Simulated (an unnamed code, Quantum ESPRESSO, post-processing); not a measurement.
# Calculated records

```cif
data_cu13bn
_symmetry_space_group_name_H-M 'P 1'
_symmetry_Int_Tables_number 1
_cell_length_a 2.5739
_cell_length_b 2.5739
_cell_length_c 31.6187
_cell_angle_alpha 90.000
_cell_angle_beta 90.000
_cell_angle_gamma 60.000
_cell_volume 181.40
loop_
_atom_site_label
_atom_site_type_symbol
_atom_site_fract_x
_atom_site_fract_y
_atom_site_fract_z
_atom_site_occupancy
Cu1 Cu 0.00000 0.00000 0.00000 1
Cu2 Cu 0.33333 0.33333 0.06647 1
Cu3 Cu 0.66667 0.66667 0.13293 1
Cu4 Cu 0.00000 0.00000 0.19940 1
Cu5 Cu 0.33333 0.33333 0.26586 1
Cu6 Cu 0.66667 0.66667 0.33233 1
B7 B 0.66667 0.66667 0.43353 1
N8 N 0.00000 0.00000 0.43353 1
Cu9 Cu 0.66667 0.66667 0.53474 1
Cu10 Cu 0.00000 0.00000 0.60121 1
Cu11 Cu 0.33333 0.33333 0.66767 1
Cu12 Cu 0.66667 0.66667 0.73414 1
Cu13 Cu 0.00000 0.00000 0.80060 1
Cu14 Cu 0.33333 0.33333 0.86707 1
Cu15 Cu 0.66667 0.66667 0.93353 1
_calc_subject '1 layers of hexagonal BN between Cu(111) leads, 3.2 Å off each face: ballistic transmission'
_calc_method 'plane-wave DFT, LDA, GBRV ultrasoft pseudopotentials (and 3 further levels or steps)'
_calc_program 'Quantum ESPRESSO 7.5, the unnamed code and post-processing'
_calc_settings_of_one_run 'cutoff 40 Ry, smearing, Marzari-Vanderbilt smearing, smearing width 0.01 Ry, SCF threshold 1.00e-7 Ry, gbrv-lda-1.5 potentials, 11×11×1 k-mesh, mpi ranks 4, pools 4, omp threads 1, 1 layers'
_calc_notes 'This run has no spin polarisation although its electron count is odd. The unnamed code finds a step of 27 meV across the lead’s period inside the junction cell: the lead is too short to be bulk-like, which bears on both codes. Points with over 2.5 times the mean carry 38 % of T, so the mean leans on few points, and the mesh was not tested. The geometry is as built, not relaxed, and the leads are short. A semilocal barrier gap is too small, so real barriers mostly pass less.'
_calc_conductance_from_t_at_the_fermi_level_a_cell '0.0339 G₀'
_calc_conductance_per_area '45.8 S/μm²'
_calc_lead_channels_per_spin '0.77'
_calc_the_same_conductance_by_dft '0.0338 G₀'
```

Measured cost of this study's runs, whether or not they are used above (LDA, Cu13BN, 15 atoms), on shared hosts:

| program | run | k-mesh | cutoff | hardware | wall time |
| --- | --- | --- | --- | --- | --- |
| unnamed code | SCF and transmission | 11×11×1 | 420 eV | 4 threads of Arm Neoverse V2 | 20 s |

Each time is that of one step. Some steps read the files of earlier runs, which need not all be listed here.

[Logs are printed without paths, hosts, clocks, repeated set-up lines and the standing remarks that a program may print on its own settings, such as how far it seeks lower states.]

[Hosts, paths, dates, database ids (printed as entryN), source tags and the programs' standing remarks are cut or masked in the printed files.]

[Maps of the electrostatic potential energy from the unnamed code leave out the sawtooth potential of an applied field or a dipole correction, so their vacuum need not be flat; planar profiles and work functions include it.]
